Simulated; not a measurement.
# Simulated STM of Mo(100)-(2x1)-C, hollow site

Aim: Tersoff-Hamann images and vacuum spectra of Mo(100)-(2x1)-C, hollow site.

Method: plane-wave DFT, PBE, built-in PAW, in the first sound run; inputs show where later runs differ.

Report form: the programs' logs are mostly left out.

## Step 1: Starting point

The cell holds 11 atoms: 10 Mo and 1 C. Cell: a = 6.300 Å, b = 3.150 Å, c = 24.035 Å, α = 90.0°, β = 90.0°, γ = 90.0°. Vacuum lies along c.

## Step 2: Relaxation

The structure is relaxed first, because levels and dipoles at a surface follow the positions of the outer atoms.

input.yaml reads:

```yaml
crystal:
  lattice:
    - [6.3, 0.0, 0.0]
    - [0.0, 3.15, 0.0]
    - [0.0, 0.0, 24.0350850291]
  atoms:
    - { symbol: Mo, position: [0.0, 0.0, 0.3536496746] }
    - { symbol: Mo, position: [0.5, 0.0, 0.3536496746] }
    - { symbol: Mo, position: [0.25, 0.5, 0.419178879] }
    - { symbol: Mo, position: [0.75, 0.5, 0.419178879] }
    - { symbol: Mo, position: [0.0, 0.0, 0.4847080834] }
    - { symbol: Mo, position: [0.5, 0.0, 0.4847080834] }
    - { symbol: Mo, position: [0.25, 0.5, 0.5502372879] }
    - { symbol: Mo, position: [0.75, 0.5, 0.5502372879] }
    - { symbol: Mo, position: [0.0, 0.0, 0.6157664923] }
    - { symbol: Mo, position: [0.5, 0.0, 0.6157664923] }
    - { symbol: C, position: [0.25, 0.5, 0.6463503254] }
kpoints:
  mp_grid: { grid: [5, 9, 1] }
hamiltonian:
  xc: pbe
scf:
  occupations: { method: fermi_dirac, width: 0.1 }
  convergence: { dr2_threshold: 1.0e-08 }
efield:
  axis: 3
  dipole_correction: true
  ramp_position: 0.97
  ramp_width: 0.06
relax:
  f_tol: 0.015
  max_steps: 90
  constraints: [{ sites: [0, 1, 2, 3] }]
output:
  write_potential: true
  write_density: true
  volumetric_format: npy
```

Started as:

```console
$ dft run input.yaml --threads 4 --pin off --max-ram 6144MiB --backend cpu --events-out ev --progress --plain --runs-dir out
```

Elapsed: 93 s, on 4 threads of Arm Neoverse V2, shared host; peak memory 1.3 GiB.

Relaxation path:

| step | energy less that of the first step (eV) | largest force component (eV/Å) |
| --- | --- | --- |
| 1 | 0.0000 | 2.5766 |
| 2 | -0.6613 | 0.5661 |
| 3 | -0.6540 | 0.3388 |
| 4 | -0.6882 | 0.0841 |
| 5 | -0.6886 | 0.0543 |
| 6 | -0.6889 | 0.0030 |

Relaxation step 3 was tried and not accepted.

Forces are held to the 4 operations that the run works with; a distortion that breaks them can't arise in this run.

The atoms that moved most (Å):

| atom | dx | dy | dz | length |
| --- | --- | --- | --- | --- |
| C11 | 0.000 | 0.000 | -0.281 | 0.281 |
| Mo10 | -0.130 | 0.000 | 0.032 | 0.134 |
| Mo9 | 0.130 | 0.000 | 0.032 | 0.134 |
| Mo7 | 0.000 | 0.000 | -0.118 | 0.118 |
| Mo8 | 0.000 | 0.000 | 0.067 | 0.067 |
| Mo5 | -0.039 | 0.000 | 0.001 | 0.039 |
| Mo6 | 0.039 | 0.000 | 0.001 | 0.039 |

Numbers from this step:

| Quantity | Value |
| --- | --- |
| energy at zero smearing | -49803.8539 eV |
| work function, upper face | 4.242 eV |
| work function, lower face | 3.951 eV |
| dipole along the normal | -0.03198 e·Å |
| step between the vacuum levels | 0.2916 eV |

The relaxation took 6 steps and lowered the energy by 0.69 eV; the largest force on the free atoms ends at 0.0030 eV/Å.

The work function of the upper face is 4.24 eV.

## Step 3: Band densities for the images

This step: plane-wave DFT, PBE, built-in PAW; Tersoff-Hamann images.

In the Tersoff-Hamann model the current follows the density of the states between the Fermi level and the bias, at the tip's place. That density is a faint tail, so the mesh is dense, empty bands are added and converged tightly, and narrow windows give the spectrum.

input.yaml reads:

```yaml
crystal:
  lattice:
    - [6.3, 0.0, 0.0]
    - [0.0, 3.15, 0.0]
    - [0.0, 0.0, 24.0350850291]
  atoms:
    - { symbol: Mo, position: [0.0, 0.0, 0.3536496746] }
    - { symbol: Mo, position: [0.5, 0.0, 0.3536496746] }
    - { symbol: Mo, position: [0.25, 0.5, 0.419178879] }
    - { symbol: Mo, position: [0.75, 0.5, 0.419178879] }
    - { symbol: Mo, position: [-0.0062366666, 0.0, 0.4847549125] }
    - { symbol: Mo, position: [0.5062366666, 0.0, 0.4847549125] }
    - { symbol: Mo, position: [0.25, 0.5, 0.5453101831] }
    - { symbol: Mo, position: [0.75, 0.5, 0.553033488] }
    - { symbol: Mo, position: [0.0206672051, 0.0, 0.6170850306] }
    - { symbol: Mo, position: [0.4793327949, 0.0, 0.6170850306] }
    - { symbol: C, position: [0.25, 0.5, 0.6346432288] }
kpoints:
  mp_grid: { grid: [10, 20, 1] }
hamiltonian:
  xc: pbe
scf:
  occupations: { method: fermi_dirac, width: 0.05 }
  convergence: { dr2_threshold: 1.0e-09 }
  n_extra_bands: 23
efield:
  axis: 3
  dipole_correction: true
  ramp_position: 0.97
  ramp_width: 0.06
output:
  band_densities:
    - { e_range: [-0.3, 0] }
    - { e_range: [-1.0, 0] }
    - { e_range: [-2.0, 0] }
    - { e_range: [0, 0.3] }
    - { e_range: [0, 1.0] }
    - { e_range: [0, 2.0] }
    - { e_range: [-2.0, -1.8] }
    - { e_range: [-1.8, -1.6] }
    - { e_range: [-1.6, -1.4] }
    - { e_range: [-1.4, -1.2] }
    - { e_range: [-1.2, -1.0] }
    - { e_range: [-1.0, -0.8] }
    - { e_range: [-0.8, -0.6] }
    - { e_range: [-0.6, -0.4] }
    - { e_range: [-0.4, -0.2] }
    - { e_range: [-0.2, 0.0] }
    - { e_range: [0.0, 0.2] }
    - { e_range: [0.2, 0.4] }
    - { e_range: [0.4, 0.6] }
    - { e_range: [0.6, 0.8] }
    - { e_range: [0.8, 1.0] }
    - { e_range: [1.0, 1.2] }
    - { e_range: [1.2, 1.4] }
    - { e_range: [1.4, 1.6] }
    - { e_range: [1.6, 1.8] }
    - { e_range: [1.8, 2.0] }
  band_residual_tolerance: 0.0001
  dos: { projected: true, e_range: [-5, 4] }
  write_potential: true
  write_density: true
  volumetric_format: npy
```

Run time: 3 min. Hardware: 4 threads; peak memory 3.3 GiB.

Numbers from this step:

```yaml
energy_at_zero_smearing: -49803.8324 eV
work_function_upper_face: 4.274 eV
work_function_lower_face: 3.944 eV
dipole_along_the_normal: -0.03619 e·Å
decay_constant_at_minus_0p3_v: 1.058 Å⁻¹
decay_constant_at_minus_1_v: 1.080 Å⁻¹
decay_constant_at_minus_2_v: 1.117 Å⁻¹
decay_constant_at_plus_0p3_v: 1.057 Å⁻¹
decay_constant_at_plus_1_v: 1.042 Å⁻¹
decay_constant_at_plus_2_v: 1.024 Å⁻¹
step_between_the_vacuum_levels: 0.3300 eV
```

Tip height over the top atom over a1 and a2. Constant current at the density 1.612e-04 e/Å^3, sample bias +1 V.

Ten even steps from '0' (3.39 Å) to '9' (3.58 Å):
```
99987667899998765456799
99987667789998765456789
99876666789998754446789
88876556678887654345688
88765445678887643335678
77654334567776543234567
66543323456665432223566
65542222345665422123456
55432111345554321112455
54321001234554321012345
44321000234444210012344
44320000134443210001344
44321000234444210012344
54321001234554321012345
55432111345554321112455
65542222345665422123456
66543323456665432223566
77654334567776543234567
88765445678887643335678
88876556678887654345688
99876666789998754446789
99987667789998765456789
99987667899998765456799
99987767899998765556799
```
Columns: a1 from 0 to 0.978; rows upwards: a2 from 0 to 0.958.

Tip height over the top atom over a1 and a2. Constant current at the density 5.347e-05 e/Å^3, sample bias -0.3 V.

Values in Å, 12 rows by 16 columns, each cell a mean:
```
3.50 3.42 3.32 3.24 3.23 3.28 3.36 3.46 3.54 3.61 3.65 3.67 3.67 3.66 3.62 3.56
3.50 3.41 3.31 3.24 3.22 3.27 3.35 3.46 3.54 3.61 3.64 3.67 3.67 3.65 3.61 3.56
3.49 3.41 3.30 3.23 3.21 3.26 3.35 3.45 3.53 3.60 3.64 3.66 3.66 3.64 3.60 3.55
3.48 3.40 3.30 3.22 3.20 3.26 3.34 3.45 3.52 3.59 3.63 3.65 3.65 3.63 3.59 3.54
3.48 3.39 3.29 3.21 3.20 3.25 3.33 3.44 3.51 3.58 3.62 3.64 3.64 3.62 3.59 3.53
3.47 3.39 3.29 3.21 3.19 3.24 3.33 3.44 3.51 3.58 3.61 3.63 3.64 3.62 3.58 3.53
3.47 3.39 3.29 3.21 3.19 3.25 3.33 3.44 3.51 3.58 3.62 3.64 3.64 3.62 3.58 3.53
3.48 3.40 3.29 3.22 3.20 3.25 3.34 3.44 3.52 3.58 3.62 3.64 3.64 3.63 3.59 3.54
3.49 3.40 3.30 3.23 3.21 3.26 3.34 3.45 3.52 3.59 3.63 3.65 3.65 3.64 3.60 3.54
3.49 3.41 3.31 3.24 3.22 3.27 3.35 3.46 3.53 3.60 3.64 3.66 3.66 3.65 3.61 3.55
3.50 3.41 3.31 3.24 3.22 3.27 3.36 3.46 3.54 3.61 3.65 3.67 3.67 3.65 3.61 3.56
3.50 3.42 3.32 3.25 3.23 3.28 3.36 3.46 3.54 3.61 3.65 3.67 3.68 3.66 3.62 3.56
```
Columns: a1 from 0 to 0.978; rows upwards: a2 from 0 to 0.958.

Tip height over the top atom over a1 and a2. Constant current at the density 7.217e-05 e/Å^3, sample bias -1 V.

Values in Å, 12 rows by 16 columns, each cell a mean:
```
3.50 3.43 3.35 3.29 3.28 3.31 3.38 3.47 3.53 3.60 3.63 3.65 3.65 3.64 3.60 3.55
3.49 3.42 3.34 3.29 3.27 3.31 3.38 3.46 3.53 3.59 3.63 3.65 3.65 3.63 3.60 3.55
3.49 3.42 3.34 3.28 3.27 3.31 3.37 3.46 3.52 3.58 3.62 3.64 3.64 3.63 3.59 3.54
3.48 3.42 3.33 3.28 3.27 3.30 3.37 3.45 3.52 3.58 3.61 3.63 3.63 3.62 3.58 3.53
3.48 3.41 3.33 3.28 3.26 3.30 3.36 3.45 3.51 3.57 3.60 3.62 3.62 3.61 3.57 3.53
3.48 3.41 3.33 3.28 3.26 3.30 3.36 3.45 3.51 3.57 3.60 3.62 3.62 3.61 3.57 3.53
3.48 3.41 3.33 3.28 3.26 3.30 3.36 3.45 3.51 3.57 3.60 3.62 3.62 3.61 3.57 3.53
3.48 3.41 3.33 3.28 3.27 3.30 3.37 3.45 3.51 3.57 3.61 3.63 3.63 3.61 3.58 3.53
3.49 3.42 3.34 3.28 3.27 3.31 3.37 3.46 3.52 3.58 3.62 3.63 3.64 3.62 3.59 3.54
3.49 3.42 3.34 3.29 3.27 3.31 3.37 3.46 3.53 3.59 3.62 3.64 3.65 3.63 3.59 3.54
3.50 3.43 3.34 3.29 3.28 3.31 3.38 3.46 3.53 3.59 3.63 3.65 3.65 3.64 3.60 3.55
3.50 3.43 3.35 3.29 3.28 3.31 3.38 3.47 3.53 3.60 3.63 3.65 3.66 3.64 3.60 3.55
```
Columns: a1 from 0 to 0.978; rows upwards: a2 from 0 to 0.958.

Tip height over the top atom over a1 and a2. Constant current at the density 9.218e-05 e/Å^3, sample bias -2 V.

Ten even steps from '0' (3.27 Å) to '9' (3.65 Å):
```
64310000124578899999876
64310000124578899999876
64310000124578899999876
64310000124578899999876
64310000124578899999876
64320000134567899999876
64320000134567899999876
64320000134567899999876
64321000134567899999876
64321000134567899998876
64321000134567899998876
64321000134567899998876
64321000134567899998876
64321000134567899998876
64321000134567899999876
64320000134567899999876
64320000134567899999876
64320000134567899999876
64310000124578899999876
64310000124578899999876
64310000124578899999876
64310000124578899999876
64310000124578899999876
64310000124578899999876
```
Columns: a1 from 0 to 0.978; rows upwards: a2 from 0 to 0.958.

Density over a1 and a2. Constant height 3.5 Å over the top atom, sample bias +1 V.

Values in units of 1e-4 e/Å³, 12 rows by 16 columns, each cell a mean:
```
1.9 1.9 1.8 1.7 1.7 1.7 1.8 1.9 1.9 1.8 1.7 1.6 1.6 1.7 1.8 1.9
1.9 1.8 1.7 1.6 1.6 1.7 1.8 1.8 1.8 1.8 1.6 1.5 1.5 1.6 1.7 1.8
1.8 1.7 1.6 1.6 1.5 1.6 1.7 1.8 1.8 1.7 1.6 1.5 1.5 1.6 1.7 1.7
1.7 1.6 1.5 1.5 1.4 1.5 1.6 1.7 1.7 1.6 1.5 1.4 1.4 1.5 1.6 1.7
1.6 1.5 1.5 1.4 1.4 1.4 1.5 1.6 1.6 1.5 1.5 1.4 1.4 1.4 1.5 1.6
1.6 1.5 1.4 1.3 1.3 1.4 1.5 1.5 1.6 1.5 1.4 1.4 1.4 1.4 1.5 1.5
1.6 1.5 1.4 1.4 1.3 1.4 1.5 1.6 1.6 1.5 1.4 1.4 1.4 1.4 1.5 1.6
1.6 1.6 1.5 1.4 1.4 1.4 1.5 1.6 1.6 1.6 1.5 1.4 1.4 1.5 1.6 1.6
1.7 1.7 1.6 1.5 1.5 1.5 1.6 1.7 1.7 1.6 1.5 1.5 1.5 1.5 1.6 1.7
1.8 1.8 1.7 1.6 1.6 1.6 1.7 1.8 1.8 1.7 1.6 1.5 1.5 1.6 1.7 1.8
1.9 1.9 1.8 1.7 1.7 1.7 1.8 1.9 1.9 1.8 1.7 1.6 1.6 1.6 1.8 1.9
1.9 1.9 1.8 1.7 1.7 1.8 1.8 1.9 1.9 1.8 1.7 1.6 1.6 1.7 1.8 1.9
```
Columns: a1 from 0 to 0.978; rows upwards: a2 from 0 to 0.958.

The local density of states 4 A over the top atom by energy, zero at the Fermi level; values in e/(Å³ eV):

| energy (eV) | mean over the cell | over C (atom 11) | over Mo (atom 9) |
| --- | --- | --- | --- |
| -1.90 | 2.7e-6 | 2.4e-6 | 2.4e-6 |
| -1.70 | 3.0e-6 | 2.2e-6 | 2.8e-6 |
| -1.50 | 6.9e-6 | 3.9e-6 | 6.3e-6 |
| -1.30 | 1.0e-5 | 5.8e-6 | 9.4e-6 |
| -1.10 | 5.3e-6 | 3.1e-6 | 5.4e-6 |
| -0.90 | 5.8e-6 | 3.5e-6 | 6.0e-6 |
| -0.70 | 8.9e-6 | 7.6e-6 | 8.9e-6 |
| -0.50 | 9.6e-6 | 8.3e-6 | 9.6e-6 |
| -0.30 | 1.9e-5 | 1.3e-5 | 1.9e-5 |
| -0.10 | 8.0e-5 | 4.8e-5 | 8.2e-5 |
| 0.10 | 2.9e-5 | 2.1e-5 | 3.1e-5 |
| 0.30 | 3.8e-5 | 4.7e-5 | 4.1e-5 |
| 0.50 | 5.2e-5 | 5.5e-5 | 5.7e-5 |
| 0.70 | 8.4e-5 | 7.7e-5 | 9.8e-5 |
| 0.90 | 8.2e-5 | 4.4e-5 | 9.8e-5 |
| 1.10 | 1.3e-4 | 4.2e-5 | 1.6e-4 |
| 1.30 | 6.3e-5 | 2.7e-5 | 8.5e-5 |
| 1.50 | 4.6e-5 | 2.4e-5 | 5.5e-5 |
| 1.70 | 2.7e-5 | 2.7e-5 | 3.1e-5 |
| 1.90 | 4.3e-5 | 4.1e-5 | 5.0e-5 |

States from 0 to 1 eV. The planar mean of the window's density by height over the top atom:

| height over the top atom (Å) | planar mean of the window's density (e/Å³) |
| --- | --- |
| 1.50 | 0.00827 |
| 1.75 | 0.00515 |
| 2.00 | 0.00319 |
| 2.25 | 0.00197 |
| 2.50 | 0.00121 |
| 2.75 | 7.4e-4 |
| 3.00 | 4.5e-4 |
| 3.25 | 2.7e-4 |
| 3.50 | 1.6e-4 |
| 3.75 | 9.6e-5 |
| 4.00 | 5.7e-5 |
| 4.25 | 3.4e-5 |
| 4.50 | 2.0e-5 |
| 4.75 | 1.2e-5 |
| 5.00 | 6.9e-6 |
| 5.25 | 4.1e-6 |
| 5.50 | 2.4e-6 |
| 5.75 | 1.4e-6 |
| 6.00 | 8.2e-7 |
| 6.25 | 4.8e-7 |
| 6.50 | 2.8e-7 |
| 6.75 | 1.7e-7 |
| 7.00 | 9.9e-8 |

Projected DOS per atom over height of the atomic layer and energy from the Fermi level. Layers: Mo2 Mo2 Mo2 Mo2 Mo2C from below.

Values in states/eV, 22 rows by 5 columns, each cell a mean:
```
0.92 1.42 0.73 1.19 0.79
1.34 1.91 2.02 1.94 1.02
1.06 1.50 1.59 1.35 0.90
1.81 1.48 1.35 1.44 0.80
2.28 1.70 1.72 1.66 1.37
1.47 1.22 1.24 1.22 1.24
1.41 0.71 1.03 0.74 1.07
1.61 0.47 0.69 0.44 0.85
2.31 0.42 0.60 0.53 0.98
2.50 0.66 0.41 0.65 0.54
1.50 0.78 0.44 0.84 0.86
1.35 0.89 0.93 1.15 1.18
1.32 1.07 1.27 1.30 1.08
1.51 1.20 1.17 1.20 0.77
1.25 1.38 1.21 1.26 0.85
1.22 1.95 1.54 1.54 0.85
1.19 2.01 1.66 1.56 1.00
1.10 1.64 1.38 0.92 0.47
0.54 0.90 1.04 0.73 0.50
0.41 1.21 1.50 1.39 1.29
0.43 1.39 1.80 1.31 0.94
0.13 0.42 0.76 0.85 0.70
```
Columns: height of the atomic layer (Å) from 8.5 to 15.0 (not evenly spaced); rows upwards: energy from the Fermi level (eV) from -4.97 to 2.87.

Band density in the ca plane at fractional y = 0.500, with atoms of Mo and C within 0.2 Å of it.

Ten steps, logarithmic in the rise over the least value, from '0' (0.00 × 1e-2 Å⁻³) to '9' (4.87 × 1e-2 Å⁻³), each cell a mean:
```
67887654555555544455555554432100000000000000
66777666776555566666655554432110000000000000
56666667887555678887655554432110000000000000
55555568887655578897555554432110000000000000
55555568887655578897555554432110000000000000
56666667887555678887655554432110000000000000
66777666776555566666655554432110000000000000
67887654555555544455555554432100000000000000
67887644455665544444455554332100000000000000
67777655666555556654344444321100000000000000
56666667886556678875555554321100000000000000
45555568887666799997667764321000000000000000
45545568888666899998778875321000000000000000
55555568887656789997667764321000000000000000
56666667886556678875455554321100000000000000
67777655666555556654344444321100000000000000
67887644455665544444455554332100000000000000
```
Columns run along c (16.0 Å, from fractional 0.29 to 0.96 of the cell), rows up along a (6.3 Å). Atoms in or near the plane, at fractional coordinates: Mo at (0.42, 0.25), Mo at (0.42, 0.75), Mo at (0.55, 0.25), Mo at (0.55, 0.75), C at (0.63, 0.25).

Band density in the ca plane at fractional y = 0.500, with atoms of Mo and C within 0.2 Å of it.

Ten steps, logarithmic in the rise over the least value, from '0' (0.00 Å⁻³) to '9' (0.15 Å⁻³), each cell a mean:
```
56777654456665555456666654321000000000000000
56777677677666666677766554321000000000000000
55666679898766689898766554321100000000000000
45555679998666679998665544321100000000000000
45555679998666679998665544321100000000000000
55666679898766689898766554321100000000000000
56777667677666666677766554321000000000000000
56777654456665555456666654321000000000000000
57787654455666665545566554321000000000000000
56777666566666677655455543211000000000000000
55666678788666788886555654211000000000000000
45556679999666799997667764311000000000000000
45555669998666799998678875311000000000000000
45556679999666799997667764311000000000000000
55666678788666788886555654211000000000000000
56777666566666676655455543211000000000000000
57787654455666665545566554321000000000000000
```
Columns run along c (16.0 Å, from fractional 0.29 to 0.96 of the cell), rows up along a (6.3 Å). Atoms in or near the plane, at fractional coordinates: Mo at (0.42, 0.25), Mo at (0.42, 0.75), Mo at (0.55, 0.25), Mo at (0.55, 0.75), C at (0.63, 0.25).

Band density in the ca plane at fractional y = 0.500, with atoms of Mo and C within 0.2 Å of it.

Ten steps, logarithmic in the rise over the least value, from '0' (0.00 Å⁻³) to '9' (0.41 Å⁻³), each cell a mean:
```
45666665556655565556666654211000000000000000
45566666666655667677776654311000000000000000
34566678888655689998776654311000000000000000
34556679998655689998776554211000000000000000
34556679998655689998776554211000000000000000
34566678888655689998776654311000000000000000
45566666666655667677776654311000000000000000
45666665556655565556666654211000000000000000
45666665555655665555566554210000000000000000
45666666566666666665455553210000000000000000
34566678787666778876456654210000000000000000
34556679998666789997567764210000000000000000
34455669998656789997678875310000000000000000
34556679998666789997567764210000000000000000
34566677777666778876456654210000000000000000
45666666566666666665455553210000000000000000
45666665555655665555566554210000000000000000
```
Columns run along c (16.0 Å, from fractional 0.29 to 0.96 of the cell), rows up along a (6.3 Å). Atoms in or near the plane, at fractional coordinates: Mo at (0.42, 0.25), Mo at (0.42, 0.75), Mo at (0.55, 0.25), Mo at (0.55, 0.75), C at (0.63, 0.25).

By hand: a state at energy E under a flat barrier decays with κ = 0.512 √(barrier in eV) Å⁻¹. For the window at +0.3 V the mean barrier is 4.27 − (+0.15) = 4.12 eV, so κ = 1.04 Å⁻¹ for states at the zone centre; the fit gives 1.06 Å⁻¹. The two agree.

Over the biases and setpoints the corrugation runs from 0.11 to 0.49 Å.

## Step 4: Varying the input

A run with a changed input: it repeats the earlier run that gave the images with kpoints.mp_grid.grid from [10, 20, 1] to [3, 5, 1]; its output block differs too.

input.yaml, the sections that differ from step 3:

```yaml
kpoints:
  mp_grid: { grid: [3, 5, 1] }
output:
  band_densities: [{ e_range: [-1.0, 0] }, { e_range: [0, 1.0] }]
  write_potential: true
  write_density: true
  volumetric_format: npy
# crystal, hamiltonian, scf, efield: as in step 3
```

Wall time 10 s (4 threads); peak memory 1.2 GiB; 40 s of CPU time.

| quantity | this run | earlier run | difference |
| --- | --- | --- | --- |
| work function, upper face (eV) | 4.262 | 4.274 | -0.012 |
| work function, lower face (eV) | 3.947 | 3.944 | 0.0035 |
| dipole along the normal (e·Å) | -0.03447 | -0.03619 | 0.0017 |
| decay constant at -1 V (Å⁻¹) | 1.076 | 1.080 | -0.0040 |
| corrugation at -1 V, setpoint from 3.5 Å (Å) | 0.4008 | 0.4014 | -5.7e-4 |
| decay constant at +1 V (Å⁻¹) | 1.041 | 1.042 | -0.0014 |
| corrugation at +1 V, setpoint from 3.5 Å (Å) | 0.1872 | 0.1917 | -0.0045 |

What moves beyond 0.01 in its unit (for the dipole 0.5 % and 5e-5 e·Å, for corrugations under 0.1 Å a tenth of their size): dipole along the normal (+0.00172 e·Å) and work function, upper face (-0.0122 eV).

The change shows in the results, which are not taken further.

## Step 5: The same run with other settings

This step: plane-wave DFT, PBE, built-in PAW; Tersoff-Hamann images, but for the change named below.

An input spoilt on purpose, to show how the run answers: it repeats the earlier run that gave the images with magnetization to spin_polarized: true, spin_orbit: true and hamiltonian.pseudopotentials to kind: nc, and scf.max_iter set to 100; its output block differs too.

Edit input.yaml of step 4 so:

```diff
@@ -18,5 +18,6 @@
 kpoints:
-  mp_grid: { grid: [3, 5, 1] }
+  mp_grid: { grid: [10, 20, 1] }
 hamiltonian:
   xc: pbe
+  pseudopotentials: { kind: nc }
 scf:
@@ -25,2 +26,3 @@
   n_extra_bands: 23
+  max_iter: 100
 efield:
@@ -35 +37,4 @@
   volumetric_format: npy
+magnetization:
+  spin_polarized: true
+  spin_orbit: true
```

Wall time 0.02 s (4 threads); peak memory 0.031 GiB.

The program refused the input before any cycle.

The program's message: “Error: 2 input errors — fix all and re-run”

The fault put into the input: spin-orbit coupling asked of a collinear run on scalar files.

## Step 6: What came out

```json
{
 "work function": "4.27 eV",
 "filled states, sample bias -0.3 V, setpoint the mean density at 3.5 Å": "corrugation 0.49 Å, highest 1.7 Å off the nearest upper atom (Mo)",
 "filled states, sample bias -1 V, setpoint the mean density at 3.5 Å": "corrugation 0.40 Å, highest 1.7 Å off the nearest upper atom (Mo)",
 "filled states, sample bias -2 V, setpoint the mean density at 3.5 Å": "corrugation 0.39 Å, highest 1.7 Å off the nearest upper atom (Mo)",
 "empty states, sample bias +0.3 V, setpoint the mean density at 3.5 Å": "corrugation 0.11 Å, highest over Mo",
 "empty states, sample bias +1 V, setpoint the mean density at 3.5 Å": "corrugation 0.19 Å, highest over Mo",
 "empty states, sample bias +2 V, setpoint the mean density at 3.5 Å": "corrugation 0.37 Å, highest over Mo"
}
```

**Reading.** The bright spots lie over a site between the upper atoms in the filled states and over Mo in the empty states, with corrugations from 0.11 to 0.49 Å. Between 3 and 5 Å the density falls as exp(−2κz) with κ from 1.02 to 1.12 Å⁻¹, so the current drops by a factor of 7.8 to 9.3 per ångström. The Tersoff-Hamann model takes an s-wave tip and leaves out forces between tip and sample. The in-plane cell was held at the value typed in, not relaxed. Spin-orbit coupling is left out, which matters for the bands of elements this heavy.

[Logs are printed without paths, hosts, clocks, repeated set-up lines and the standing remarks that a program may print on its own settings, such as how far it seeks lower states.]

[Hosts, paths, dates, database ids (printed as entryN), source tags and the programs' standing remarks are cut or masked in the printed files.]
